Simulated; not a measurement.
## SiTe2 monolayer (1T): optical mode 4 Eu to Au single part against strain, fitted and tested on a withheld row

System: SiTe2 monolayer (1T), 1 Si and 2 Te in the cell. From the study “SiTe2 monolayer (1T): modes against uniaxial strain along a, the zigzag direction, with the width clamped”.

Method: DFT PBEsol, scalar-relativistic, plane waves, PAW; PAW set soft_1. Settings shared by all rows: cutoff 420 eV, 15×15×1 k-mesh. The width is clamped, so the contraction across the strain that a free sheet shows is left out. These are harmonic frequencies at zero temperature: anharmonic shifts, linewidths and thermal expansion are left out. Spin-orbit coupling is left out, which can matter for the heavy elements here. The starting cell was built on a prototype and not taken from a measurement. The PAW files were made for PBE; the program adapts parts of them to the functional of the run, but their partial waves stay those of PBE, an approximation that was not tested in this session. Only the zone centre was solved, so an instability at another wavevector cannot show here.

Optical modes are counted from below at rest and tracked from member to member by their patterns, and modes that stay within 0.3 cm⁻¹ of each other stand once; the cell is clamped and the atoms are relaxed; all runs use 15×15×1 k points and Methfessel-Paxton smearing of 0.2 eV.

Computed values, one withheld:

```
strain (%)  optical mode 4 Eu to Au single part (cm⁻¹)
        -3                                      217.54
        -2                                      213.65
        -1                                      209.50
         0                                      205.99
         1                                      203.24
         2                                      201.88
         3                                      201.63
         4                                           ?
         5                                      203.44
```

What optical mode 4 Eu to Au single part should the row at strain = 4 % hold? Fit a suitable law to the other rows.

**Law.** A mode that keeps its pattern shifts smoothly with strain, linearly at first; a cubic holds the slope and its change. In symbols, ω = c0 + c1 x + c2 x² + c3 x³, x in %, with optical mode 4 Eu to Au single part in cm⁻¹.

**Fit.** Least squares on 8 rows gives c0 = 206.107, c1 = -2.9326, c2 = 0.37814 and c3 = 0.021063.

```
strain (%)  computed      fit  computed − fit
        -3    217.54  217.739          -0.199
        -2    213.65  213.316           0.334
        -1    209.50  209.397           0.103
         0    205.99  206.107          -0.117
         1    203.24  203.574          -0.334
         2    201.88  201.923          -0.043
         3    201.63  201.281           0.349
         5    203.44  203.530          -0.090
```

At zero strain the mode shifts by -2.93 cm⁻¹, or -1.42 %, for each percent of strain.

**Prediction.** At strain = 4 % the law predicts 201.775 cm⁻¹. The computed value is 202.27 cm⁻¹, 0.495 above the prediction (0.2 % of it). The row lies between fitted rows, so this is an interpolation. The miss is 2.2 times the rms residual of the fit, 0.229.

Measured cost of this study's runs, whether or not they are used above (PBEsol, SiTe2, 3 atoms, k-mesh 15×15×1, cutoff 420 eV), all on 8 threads of Arm Neoverse V2, shared host:

| run | runs | wall time |
| --- | --- | --- |
| cell relaxation | 2 | 8.5 to 12 s each |
| DFPT phonons | 9 | 41 to 68 s each |
| relaxation of atoms | 8 | 18 to 21 s each |

[Logs are printed without paths, hosts, clocks, repeated set-up lines and the standing remarks that a program may print on its own settings, such as how far it seeks lower states.]

[Hosts, paths, dates, database ids (printed as entryN), source tags and the programs' standing remarks are cut or masked in the printed files.]
